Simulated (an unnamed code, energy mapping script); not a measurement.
# Spin model of CrTe in the NiAs structure from collinear orders, part 2 of 2

Aim: the exchange couplings of CrTe in the NiAs structure from the energies of a few collinear orders, and the ordering temperature that they give.

PBE with 25 % exact exchange on Cr d, ortho-atomic projectors; plane waves, collinear spin, no spin–orbit coupling.

So far. Step 2 (Order 1: parallel, cell A of 4 atoms): The run ends ferromagnetic.

### 3. Compensated +− start in cell A (4 atoms) (continued)

Spin moment in the sphere by atom:

```
atom  spin moment in the sphere (μB)
 Cr1                            3.78
 Cr2                           -3.78
 Te3                            0.00
 Te4                            0.00
```

The run ends antiferromagnetic, 207.66 meV a magnetic atom above the parallel order of its cell, a difference that unlike orbital or electronic states can set, not exchange alone (energies taken at zero occupation width, not the printed F).

### 4. Run 3 (parallel; cell B, 8 atoms)

A new cell needs its own zero of energy.

input.yaml

```yaml
crystal:
  lattice:
    - [-4.210589766, -2.9552e-05, 0.0]
    - [0.0, 0.0, -6.457606841]
    - [5.1186e-05, -7.292955406, 0.0]
  atoms:
    - { symbol: Cr, position: [0.5, 0.0, 0.5], spin: 3.0 }
    - { symbol: Cr, position: [0.0, 0.0, 0.0], spin: 3.0 }
    - { symbol: Cr, position: [0.5, 0.5, 0.5], spin: 3.0 }
    - { symbol: Cr, position: [0.0, 0.5, 0.0], spin: 3.0 }
    - { symbol: Te, position: [0.500000001, 0.75, 0.166666666] }
    - { symbol: Te, position: [0.0, 0.75, 0.666666666] }
    - { symbol: Te, position: [0.0, 0.25, 0.333333334] }
    - { symbol: Te, position: [0.499999999, 0.25, 0.833333334] }
magnetization:
  spin_polarized: true
kpoints:
  mp_grid: { grid: [6, 4, 4] }
hamiltonian:
  xc: pbe
  hubbard:
    sites: [{ species: Cr, l: d, exx: { coeff: 0.25 } }]
    projectors: ortho-atomic
scf:
  occupations: { method: fermi_dirac, width: 0.05 }
output:
  eigenvalues: true
```

Started as:

```
$ dft run input.yaml --threads 4 --pin off --max-ram 8192MiB --backend cpu --events-out ev --progress --plain --runs-dir out
```

Numbers of over 12 decimals in the logs are rounded to 6 here.

What it wrote:

```text
[...]
Crystal: 8 atoms, lattice volume = 198.298 Å³
Basis set: ecut = 420 eV, 3855 PW (Γ)
Bands: 80, of which v1, the nominal top of the filled ones, is band 60 counted from 1 (59 counted from 0)
Symmetry: 16 space group operations
[...]
k-points: 36 of 96
[...]
Starting moments: Σ|m| = 12 μB on 4 of 8 sites
[...]
k-point 0 ↑: bands = [... 56 lower, 8.6360, 8.7251, 8.7536, 9.0113, 9.3302, 9.3580, 9.3757, 9.7203, ... 16 higher]
  k-point 1 ↑: bands = [... 56 lower, 8.6770, 8.8035, 8.8928, 9.1321, 9.1800, 9.2733, 9.3325, 9.3627, ... 16 higher]
  k-point 2 ↑: bands = [... 56 lower, 8.7639, 8.7639, 8.9088, 8.9088, 9.3425, 9.3425, 9.3817, 9.3817, ... 16 higher]
  k-point 35 ↓: bands = [... 56 lower, 13.6854, 13.6854, 13.6854, 13.6854, 14.3847, 14.3847, 14.3847, 14.3847, ... 16 higher]
Occupation matrices written to <dir>
[key lines of the parts left out:]
SCF converged after 19 iterations
Magnetization: 16.0000 μB (68.0000 up, 52.0000 down)
Free energy (F): -41411.448380 eV
Fermi energy:    10.741259 eV
```

It took 4 min on 4 threads of Arm Neoverse V1, shared host; peak memory 4.3 GiB.

The run ends ferromagnetic. For each magnetic atom its energy differs from the parallel run of the first cell by -3.60 meV, an error that one common reference would have brought in.

### 5. Compensated +−−+ start in cell B (8 atoms)

This order reverses 2 of the 2 neighbours at 3.23 Å and 4 of the 6 neighbours at 4.21 Å, counted for an average magnetic atom.

input.yaml: that of step 4 with these lines changed.

```diff
@@ -7,4 +7,4 @@
     - { symbol: Cr, position: [0.5, 0.0, 0.5], spin: 3.0 }
-    - { symbol: Cr, position: [0.0, 0.0, 0.0], spin: 3.0 }
-    - { symbol: Cr, position: [0.5, 0.5, 0.5], spin: 3.0 }
+    - { symbol: Cr, position: [0.0, 0.0, 0.0], spin: -3.0 }
+    - { symbol: Cr, position: [0.5, 0.5, 0.5], spin: -3.0 }
     - { symbol: Cr, position: [0.0, 0.5, 0.0], spin: 3.0 }
```

What it wrote:

```text
[...]
Crystal: 8 atoms, lattice volume = 198.298 Å³
Basis set: ecut = 420 eV, 3855 PW (Γ)
Bands: 80, of which v1, the nominal top of the filled ones, is band 60 counted from 1 (59 counted from 0)
Symmetry: 8 space group operations
[...]
k-points: 36 of 96
[...]
Starting moments: Σ|m| = 12 μB on 4 of 8 sites
[...]
k-point 1 ↑: bands = [... 56 lower, 9.2362, 9.6076, 10.6580, 11.0493, 11.1305, 11.1908, 12.8605, 13.0070, ... 16 higher]
  k-point 2 ↑: bands = [... 56 lower, 9.1548, 9.1548, 10.9466, 10.9466, 11.1007, 11.1007, 13.1142, 13.1142, ... 16 higher]
  k-point 35 ↓: bands = [... 56 lower, 9.0363, 9.0363, 10.5082, 10.5082, 10.9838, 10.9838, 12.7870, 12.7870, ... 16 higher]
Occupation matrices written to <dir>
[key lines of the parts left out:]
SCF converged after 15 iterations
Magnetization: 0.0000 μB (60.0000 up, 60.0000 down)
Free energy (F): -41411.041777 eV
Fermi energy:    10.844432 eV
```

Run time: 4.5 min. Hardware: 4 threads; peak memory 3.5 GiB; 18 min of CPU time.

The run ends antiferromagnetic, 102.49 meV a magnetic atom above the parallel order of its cell, a difference that unlike orbital or electronic states can set, not exchange alone (energies taken at zero occupation width, not the printed F).

### 6. The fit

Each energy difference is a sum of couplings weighted by the pairs that the order reverses. A few near shells are fitted to the differences by least squares. Energies are those extrapolated to zero occupation width, not the free energies F.

The orders that converged (zero: parallel moments in the same cell):

```
                     order  atoms  energy (meV a magnetic atom)  moments (μB)  moments kept as typed  opposed neighbours at 3.23, 4.21 Å
        parallel in cell A      4                          0.00          3.96                    yes                                0, 0
  compensated +− in cell A      4                        207.66          3.78                    yes                                2, 0
        parallel in cell B      8                          0.00          3.96                    yes                                0, 0
compensated +−−+ in cell B      8                        102.49          3.92                    yes                                2, 4
```

The Heisenberg fit (each pair counts twice, positive J is ferromagnetic):

```
 pair  distance (Å)  neighbours  J (meV)
Cr–Cr          3.23           2     51.9
Cr–Cr          4.21           6    -13.1
```

### 7. What came out

* couplings: not to be trusted

**Reading.** Between the runs the occupations of the corrected shell change by more than 0.2 electrons in one orbital, or the parallel runs differ in their moments. Whether a run was caught in another orbital state or the shell answers to the reversal itself, the energy differences hold more than the exchange of fixed moments, so a Heisenberg reading is in doubt. The cell was built from a prototype and relaxed; a distortion that needs a larger cell, or another structure that the compound may prefer, is not captured.

[Logs and program files are shortened in this print: banners, set-up blocks, solver, clock and traceback lines can be left out without a mark of their own.]

[Logs are printed without paths, hosts, clocks, repeated set-up lines and the standing remarks that a program may print on its own settings, such as how far it seeks lower states.]

[Hosts, paths, dates, database ids (printed as entryN), source tags and the programs' standing remarks are cut or masked in the printed files.]

[Where a cell is said to come from a database of computed structures, the database is the Materials Project.]
